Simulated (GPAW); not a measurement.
# Work function of 1T-SiSe2 monolayer at several levels

Aim: the work function of both faces of 1T-SiSe2 monolayer, and its spread over functionals and bases. Where a layer proves gapped, the work function hangs on where the smearing puts the Fermi level, and the band edges take its place.

Calculated with GPAW 26.7.0; GPAW, PAW setups; layer in a repeated cell with vacuum, relaxation of atoms and in-plane cell, in the first sound run; inputs show where later runs differ.

Report form: the programs' logs are mostly left out.

## 1. The starting structure

The cell holds 3 atoms: 2 Se and 1 Si. Cell: a = 3.510 Å, b = 3.510 Å, c = 17.808 Å, α = 90.0°, β = 90.0°, γ = 120.0°. Vacuum lies along c.

## 2. Relaxing the atoms

Forces are removed first; all later runs use this geometry.

Input file run.py:

```python
import json
import numpy as np
from ase import Atoms
from ase.filters import FrechetCellFilter
from ase.optimize import BFGS
from gpaw import GPAW, PW

slab = Atoms(
    ['Se', 'Si', 'Se'],
    positions=[
        [1.75500, 1.01325, 8.00000],
        [0.00000, 0.00000, 8.90402],
        [-0.00000, 2.02650, 9.80805]],
    cell=[[3.51, 0.0, 0.0], [-1.755, 3.03975, 0.0], [0.0, 0.0, 17.808]],
    pbc=[True, True, True])

slab.calc = GPAW(mode=PW(600), xc='PBE', kpts={'size': (9, 9, 1), 'gamma': True},
                 occupations={'name': 'fermi-dirac', 'width': 0.05}, nbands='200%',
                 convergence={'density': 1e-05}, maxiter=200,
                 symmetry={'tolerance': 1e-3}, txt='slab.txt')
result = {}
# The in-plane cell is free; stress needs a cell that repeats along all three vectors
path = []
opt = BFGS(FrechetCellFilter(slab, mask=[1, 1, 0, 0, 0, 1]), maxstep=0.2)
opt.attach(lambda: path.append((slab.get_potential_energy(), slab.positions.tolist(), slab.get_forces().tolist())))
result['relaxed'] = bool(opt.run(fmax=0.02, steps=45))
result['path'] = path
result['cell'] = slab.cell.tolist()
print('in-plane lattice', slab.cell.cellpar().round(4)[[0, 1, 5]])
energy = slab.get_potential_energy()
fermi = slab.calc.get_fermi_level()
v = slab.calc.get_electrostatic_potential().mean((0, 1)) - fermi
n = slab.calc.get_pseudo_density().mean((0, 1))
L = slab.cell[2, 2]
z = np.arange(len(v)) * L / len(v)
low, high = slab.positions[:, 2].min(), slab.positions[:, 2].max()
below, above = np.interp([low - 5.8, high + 5.8], z, v)
slopes = [np.interp(x, z, np.gradient(v, z)) for x in (low - 5.8, high + 5.8)]
eps = np.array([[slab.calc.get_eigenvalues(k, s) for k in range(len(slab.calc.get_ibz_k_points()))]
                for s in range(slab.calc.get_number_of_spins())]) - fermi
top, bottom = eps[eps < 0].max(), eps[eps > 0].min()
dipole = slab.get_dipole_moment()[2]
print(f'energy {energy:.4f} eV, Fermi level {fermi:.4f} eV, dipole {dipole:.5f} e A')
print(f'potential 5.8 A off the faces, from the Fermi level: lower {below:.4f} eV, upper {above:.4f} eV')
print(f'slope of the potential there: lower {slopes[0]:.5f}, upper {slopes[1]:.5f} eV/A')
print(f'nearest levels on the mesh: {top:.4f} and {bottom:.4f} eV')
print('magnetic moment', round(slab.get_magnetic_moment(), 3))
result.update(energy=energy, fermi=fermi, dipole=dipole, below=below, above=above, slopes=slopes, edges=[top, bottom],
              z=z.tolist(), v=v.tolist(), n=n.tolist(), positions=slab.positions.tolist(),
              forces=slab.get_forces(apply_constraint=False).tolist(), moments=slab.get_magnetic_moments().tolist())
json.dump(result, open('result.json', 'w'))
```

Run with:

```sh
$ OMP_NUM_THREADS=1 OPENBLAS_NUM_THREADS=1 python run.py
```

Wall time 85 s (1 thread of AMD EPYC 9R45 (Zen 5), shared host); peak memory 0.31 GiB.

This step gave:

| Property | Result |
| --- | --- |
| dipole along the normal | 5.74e-4 e·Å |
| levels nearest the Fermi level on the mesh | -0.2863, 0.2793 eV from the Fermi level |

The electrostatic potential energy of an electron (without an applied field's), less the Fermi level, planar mean by z:

```tsv
z (Å)	electrostatic potential energy of an electron (without an applied field's), less the Fermi level, planar mean (eV)
0.0	5.39
0.5	5.39
1.0	5.39
1.5	5.39
2.0	5.39
2.5	5.39
3.0	5.39
3.5	5.39
4.0	5.39
4.5	5.38
5.0	5.36
5.5	5.25
6.0	4.76
6.5	2.60
7.0	-5.84
7.5	-17.6
8.0	-7.05
8.5	-7.49
9.0	-11.4
9.5	-5.56
10.0	-11.2
10.5	-15.4
11.0	-1.35
11.5	3.80
12.0	5.03
12.5	5.30
13.0	5.37
13.5	5.38
14.0	5.38
14.5	5.38
15.0	5.39
15.5	5.39
16.0	5.39
16.5	5.39
17.0	5.39
17.5	5.39
```

The pseudo valence density, planar mean oscillates, so the rows of the table below give means over windows of 0.85 Å about each position, cut where the curve ends. Its maxima inside the range that stand out by 2 % of the span (Å: e/Å³): 7.12: 0.339, 7.97: 0.427, 9.84: 0.427, 10.68: 0.339. Its minima: 7.46: 0.196, 8.99: 0.209, 10.35: 0.196.

The pseudo valence density, planar mean by z; means over each step:

z (Å), pseudo valence density, planar mean (e/Å³) and a bar:
```
     2.97      0.000 
     3.82      0.000 
     4.67      0.001 
     5.52      0.010 #
     6.37      0.110 #########
     7.22      0.278 #######################
     8.07      0.370 ##############################
     8.92      0.241 ####################
     9.77      0.370 ##############################
    10.62      0.275 ######################
    11.47      0.099 ########
    12.32      0.009 #
    13.17      0.001 
    14.02      0.000 
    14.87      0.000
```

The relaxation lowered the energy of the cell by 3.82 eV (energies extrapolated to zero smearing; the optimiser's log prints free energies). The largest force left on a free atom is 8.6e-4 eV/Å.

## 3. The slab's potential

With the geometry fixed, the planar mean of the potential gives the vacuum level on each side.

This step: GPAW, PAW setups; slab in vacuum (GPAW 26.7.0).

The cell differs from the one that the last finished run ended in (c 17.808 → 18.877 Å).

run.py, as its differences from that of step 2:

```diff
@@ -3,4 +3,2 @@
 from ase import Atoms
-from ase.filters import FrechetCellFilter
-from ase.optimize import BFGS
 from gpaw import GPAW, PW
@@ -10,21 +8,14 @@
     positions=[
-        [1.75500, 1.01325, 8.00000],
-        [0.00000, 0.00000, 8.90402],
-        [-0.00000, 2.02650, 9.80805]],
-    cell=[[3.51, 0.0, 0.0], [-1.755, 3.03975, 0.0], [0.0, 0.0, 17.808]],
-    pbc=[True, True, True])
+        [1.75537, 1.01346, 8.00000],
+        [-0.00000, -0.00000, 9.43834],
+        [-0.00000, 2.02693, 10.87669]],
+    cell=[[3.51074, 0.0, 0.0], [-1.75537, 3.04039, 0.0], [0.0, 0.0, 18.8767]],
+    pbc=[True, True, False])
 
-slab.calc = GPAW(mode=PW(600), xc='PBE', kpts={'size': (9, 9, 1), 'gamma': True},
+slab.calc = GPAW(mode=PW(400), xc='PBE', kpts={'size': (9, 9, 1), 'gamma': True},
                  occupations={'name': 'fermi-dirac', 'width': 0.05}, nbands='200%',
                  convergence={'density': 1e-05}, maxiter=200,
+                 poissonsolver={'dipolelayer': 'xy'},
                  symmetry={'tolerance': 1e-3}, txt='slab.txt')
 result = {}
-# The in-plane cell is free; stress needs a cell that repeats along all three vectors
-path = []
-opt = BFGS(FrechetCellFilter(slab, mask=[1, 1, 0, 0, 0, 1]), maxstep=0.2)
-opt.attach(lambda: path.append((slab.get_potential_energy(), slab.positions.tolist(), slab.get_forces().tolist())))
-result['relaxed'] = bool(opt.run(fmax=0.02, steps=45))
-result['path'] = path
-result['cell'] = slab.cell.tolist()
-print('in-plane lattice', slab.cell.cellpar().round(4)[[0, 1, 5]])
 energy = slab.get_potential_energy()
```

The job ended after 6.5 s (1 thread; peak memory 0.18 GiB).

Numbers from this step:

```
dipole along the normal                    : 9.52e-6 e·Å
levels nearest the Fermi level on the mesh : -0.2866, 0.2797 eV from the Fermi level
upper work function                        : 5.388 eV
lower work function                        : 5.386 eV
upper ionisation energy                    : 5.675 eV
```

Table of electrostatic potential energy of an electron (without an applied field's), less the Fermi level, planar mean by z:

z (Å), electrostatic potential energy of an electron (without an applied field's), less the Fermi level, planar mean (eV) and a bar from the least value:
```
      0.0        5.4 ##############################
      0.5        5.4 ##############################
      1.0        5.4 ##############################
      1.5        5.4 ##############################
      2.0        5.4 ##############################
      2.5        5.4 ##############################
      3.0        5.4 ##############################
      3.5        5.4 ##############################
      4.0        5.4 ##############################
      4.5        5.4 ##############################
      5.0        5.4 ##############################
      5.5        5.4 ##############################
      6.0        5.3 ##############################
      6.5        4.8 #############################
      7.0        2.9 ###########################
      7.5       -4.9 #################
      8.0      -17.6 
      8.5       -7.6 #############
      9.0       -7.1 ##############
      9.5      -11.6 ########
     10.0       -5.8 ###############
     10.5      -10.3 ##########
     11.0      -16.2 ##
     11.5       -2.0 ####################
     12.0        3.6 ############################
     12.5        5.0 #############################
     13.0        5.3 ##############################
     13.5        5.4 ##############################
     14.0        5.4 ##############################
     14.5        5.4 ##############################
     15.0        5.4 ##############################
     15.5        5.4 ##############################
     16.0        5.4 ##############################
     16.5        5.4 ##############################
     17.0        5.4 ##############################
     17.5        5.4 ##############################
     18.0        5.4 ##############################
     18.5        5.4 ##############################
```

Table of pseudo valence density, planar mean by z:

```tsv
z (Å)	pseudo valence density, planar mean (e/Å³)
0.00	0
0.42	0
1.05	0
1.47	0
2.10	0
2.52	5.4e-7
2.94	1.3e-6
3.57	3.9e-6
3.99	1.5e-5
4.61	1.1e-4
5.03	3.6e-4
5.45	0.00123
6.08	0.00799
6.50	0.0281
7.13	0.163
7.55	0.337
7.97	0.195
8.60	0.410
9.02	0.291
9.65	0.233
10.07	0.352
10.70	0.304
11.12	0.300
11.54	0.257
12.16	0.0521
12.58	0.0150
13.21	0.00228
13.63	6.6e-4
14.05	1.9e-4
14.68	3.1e-5
15.10	9.8e-6
15.73	7.9e-7
16.15	0
16.57	0
17.20	0
17.62	0
18.25	0
18.67	4.3e-7
```

The layer is gapped, so the Fermi level lies somewhere inside the gap, set by smearing and numerics, and these work functions are no property of the material; the band edges below the vacuum level are. The potential is flat to 2.2e-5 eV/Å where it is read, so the vacuum is wide enough.

## 4. Self-consistent run: xc = "revPBE"

The same geometry under revPBE, to see how far the functional moves the levels against the vacuum.

run.py, as its differences from that of step 3:

```diff
@@ -14,3 +14,3 @@
 
-slab.calc = GPAW(mode=PW(400), xc='PBE', kpts={'size': (9, 9, 1), 'gamma': True},
+slab.calc = GPAW(mode=PW(400), xc='revPBE', kpts={'size': (9, 9, 1), 'gamma': True},
                  occupations={'name': 'fermi-dirac', 'width': 0.05}, nbands='200%',
```

Elapsed: 6.4 s, on 1 thread; peak memory 0.18 GiB.

This step gave:

* dipole along the normal: 9.07e-6 e·Å
* levels nearest the Fermi level on the mesh: -0.3132, 0.3062 eV from the Fermi level
* upper work function: 5.272 eV
* lower work function: 5.270 eV
* upper ionisation energy: 5.586 eV

The electrostatic potential energy of an electron (without an applied field's), less the Fermi level, planar mean by z:

```tsv
z (Å)	electrostatic potential energy of an electron (without an applied field's), less the Fermi level, planar mean (eV)
0.0	5.27
0.5	5.27
1.0	5.27
1.5	5.27
2.0	5.27
2.5	5.27
3.0	5.27
3.5	5.27
4.0	5.27
4.5	5.27
5.0	5.26
5.5	5.24
6.0	5.14
6.5	4.71
7.0	2.77
7.5	-5.02
8.0	-17.7
8.5	-7.66
9.0	-7.14
9.5	-11.6
10.0	-5.92
10.5	-10.4
11.0	-16.3
11.5	-2.13
12.0	3.53
12.5	4.88
13.0	5.18
13.5	5.25
14.0	5.27
14.5	5.27
15.0	5.27
15.5	5.27
16.0	5.27
16.5	5.27
17.0	5.27
17.5	5.27
18.0	5.27
18.5	5.27
```

Pseudo valence density, planar mean against z:

```tsv
z (Å)	pseudo valence density, planar mean (e/Å³)
0.00	0
0.42	0
1.05	0
1.47	0
2.10	0
2.52	5.6e-7
2.94	1.4e-6
3.57	4.3e-6
3.99	1.6e-5
4.61	1.1e-4
5.03	3.6e-4
5.45	0.00121
6.08	0.00784
6.50	0.0279
7.13	0.163
7.55	0.337
7.97	0.196
8.60	0.410
9.02	0.291
9.65	0.233
10.07	0.352
10.70	0.304
11.12	0.299
11.54	0.257
12.16	0.0520
12.58	0.0148
13.21	0.00224
13.63	6.5e-4
14.05	1.9e-4
14.68	3.3e-5
15.10	1.0e-5
15.73	9.1e-7
16.15	0
16.57	0
17.20	0
17.62	0
18.25	0
18.67	4.3e-7
```

Force by atom:

```tsv
atom	x (eV/Å)	y (eV/Å)	z (eV/Å)	size
Se1	0.0000	0.0000	-0.0846	0.0846
Si2	0.0000	0.0000	0.0000	0.0000
Se3	0.0000	0.0000	0.0846	0.0846
```

The highest filled level lies 0.313 eV under the Fermi level, so the ionisation energy from the upper face is 5.272 + 0.313 = 5.586 eV, against 5.675 eV in the base run.

## 5. Self-consistent run: xc = "RPBE"

The same geometry under RPBE, to see how far the functional moves the levels against the vacuum.

run.py, as its differences from that of step 4:

```diff
@@ -14,3 +14,3 @@
 
-slab.calc = GPAW(mode=PW(400), xc='revPBE', kpts={'size': (9, 9, 1), 'gamma': True},
+slab.calc = GPAW(mode=PW(400), xc='RPBE', kpts={'size': (9, 9, 1), 'gamma': True},
                  occupations={'name': 'fermi-dirac', 'width': 0.05}, nbands='200%',
```

The job ended after 6.4 s (1 thread; peak memory 0.18 GiB).

Numbers from this step:

- dipole along the normal: 8.91e-6 e·Å
- levels nearest the Fermi level on the mesh: -0.3211, 0.3141 eV from the Fermi level
- upper work function: 5.267 eV
- lower work function: 5.265 eV
- upper ionisation energy: 5.588 eV

The highest filled level lies 0.321 eV under the Fermi level, so the ionisation energy from the upper face is 5.267 + 0.321 = 5.588 eV, against 5.675 eV in the base run.

## 6. Self-consistent run: xc = "vdW-DF2"

The same geometry under vdW-DF2, to see how far the functional moves the levels against the vacuum (the van der Waals functionals take revPBE setups).

run.py, as its differences from that of step 5:

```diff
@@ -14,3 +14,3 @@
 
-slab.calc = GPAW(mode=PW(400), xc='RPBE', kpts={'size': (9, 9, 1), 'gamma': True},
+slab.calc = GPAW(mode=PW(400), xc='vdW-DF2', kpts={'size': (9, 9, 1), 'gamma': True},
                  occupations={'name': 'fermi-dirac', 'width': 0.05}, nbands='200%',
```

Elapsed: 11 s, on 1 thread; peak memory 0.33 GiB.

Numbers from this step:

```yaml
dipole_along_the_normal: 8.65e-6 e·Å
levels_nearest_the_fermi_level_on_the_mesh: -0.3066, 0.2985 eV from the Fermi level
upper_work_function: 5.728 eV
lower_work_function: 5.726 eV
upper_ionisation_energy: 6.034 eV
```

Electrostatic potential energy of an electron (without an applied field's), less the Fermi level, planar mean against z:

z (Å), electrostatic potential energy of an electron (without an applied field's), less the Fermi level, planar mean (eV) and a bar from the least value:
```
        0        5.7 ##############################
        1        5.7 ##############################
        2        5.7 ##############################
        3        5.7 ##############################
        4        5.7 ##############################
        5        5.7 ##############################
        6        5.6 ##############################
        7        3.0 ##########################
        8      -17.6 
        9       -7.2 #############
       10       -5.9 ###############
       11      -16.2 ##
       12        3.8 ############################
       13        5.6 ##############################
       14        5.7 ##############################
       15        5.7 ##############################
       16        5.7 ##############################
       17        5.7 ##############################
       18        5.7 ##############################
```

The highest filled level lies 0.307 eV under the Fermi level, so the ionisation energy from the upper face is 5.728 + 0.307 = 6.034 eV, against 5.675 eV in the base run.

## 7. Self-consistent run: xc = "LDA"

The same geometry under LDA, to see how far the functional moves the levels against the vacuum.

run.py, as its differences from that of step 6:

```diff
@@ -14,3 +14,3 @@
 
-slab.calc = GPAW(mode=PW(400), xc='vdW-DF2', kpts={'size': (9, 9, 1), 'gamma': True},
+slab.calc = GPAW(mode=PW(400), xc='LDA', kpts={'size': (9, 9, 1), 'gamma': True},
                  occupations={'name': 'fermi-dirac', 'width': 0.05}, nbands='200%',
```

Wall time 6.5 s (1 thread); peak memory 0.18 GiB.

This step gave:

```
dipole along the normal                    : 1.15e-5 e·Å
levels nearest the Fermi level on the mesh : -0.2413, 0.2346 eV from the Fermi level
upper work function                        : 5.680 eV
lower work function                        : 5.678 eV
upper ionisation energy                    : 5.922 eV
```

The highest filled level lies 0.241 eV under the Fermi level, so the ionisation energy from the upper face is 5.680 + 0.241 = 5.922 eV, against 5.675 eV in the base run.

## 8. OptPBE vdW: xc = "optPBE-vdW"

The same geometry under optPBE-vdW, to see how far the functional moves the levels against the vacuum (the van der Waals functionals take revPBE setups).

run.py, as its differences from that of step 7:

```diff
@@ -14,3 +14,3 @@
 
-slab.calc = GPAW(mode=PW(400), xc='LDA', kpts={'size': (9, 9, 1), 'gamma': True},
+slab.calc = GPAW(mode=PW(400), xc='optPBE-vdW', kpts={'size': (9, 9, 1), 'gamma': True},
                  occupations={'name': 'fermi-dirac', 'width': 0.05}, nbands='200%',
```

Elapsed: 10 s, on 1 thread; peak memory 0.33 GiB.

Numbers from this step:

```yaml
dipole_along_the_normal: 8.97e-6 e·Å
levels_nearest_the_fermi_level_on_the_mesh: -0.3166, 0.3092 eV from the Fermi level
upper_work_function: 5.587 eV
lower_work_function: 5.585 eV
upper_ionisation_energy: 5.903 eV
```

The electrostatic potential energy of an electron (without an applied field's), less the Fermi level, planar mean by z:

z (Å), electrostatic potential energy of an electron (without an applied field's), less the Fermi level, planar mean (eV) and a bar from the least value:
```
        0        5.6 ##############################
        1        5.6 ##############################
        2        5.6 ##############################
        3        5.6 ##############################
        4        5.6 ##############################
        5        5.6 ##############################
        6        5.4 ##############################
        7        2.9 ###########################
        8      -17.6 
        9       -7.1 ##############
       10       -5.9 ###############
       11      -16.2 ##
       12        3.7 ############################
       13        5.5 ##############################
       14        5.6 ##############################
       15        5.6 ##############################
       16        5.6 ##############################
       17        5.6 ##############################
       18        5.6 ##############################
```

The highest filled level lies 0.317 eV under the Fermi level, so the ionisation energy from the upper face is 5.587 + 0.317 = 5.903 eV, against 5.675 eV in the base run.

## 9. Real-space grid: mode = "fd"

A real-space grid is a second complete basis, so it checks the plane-wave result.

run.py, as its differences from that of step 8:

```diff
@@ -3,3 +3,3 @@
 from ase import Atoms
-from gpaw import GPAW, PW
+from gpaw import GPAW
 
@@ -14,3 +14,3 @@
 
-slab.calc = GPAW(mode=PW(400), xc='optPBE-vdW', kpts={'size': (9, 9, 1), 'gamma': True},
+slab.calc = GPAW(mode='fd', h=0.18, xc='PBE', kpts={'size': (9, 9, 1), 'gamma': True},
                  occupations={'name': 'fermi-dirac', 'width': 0.05}, nbands='200%',
```

Elapsed: 17 s, on 1 thread; peak memory 0.29 GiB.

This step gave:

| Quantity | Value |
| --- | --- |
| dipole along the normal | -1.17e-4 e·Å |
| levels nearest the Fermi level on the mesh | -0.2872, 0.2802 eV from the Fermi level |
| upper work function | 5.388 eV |
| lower work function | 5.386 eV |
| upper ionisation energy | 5.675 eV |

The highest filled level lies 0.287 eV under the Fermi level, so the ionisation energy from the upper face is 5.388 + 0.287 = 5.675 eV, against 5.675 eV in the base run.

(Part 1 of 2 ends here.)

[Logs are printed without paths, hosts, clocks, repeated set-up lines and the standing remarks that a program may print on its own settings, such as how far it seeks lower states.]

[Hosts, paths, dates, database ids (printed as entryN), source tags and the programs' standing remarks are cut or masked in the printed files.]
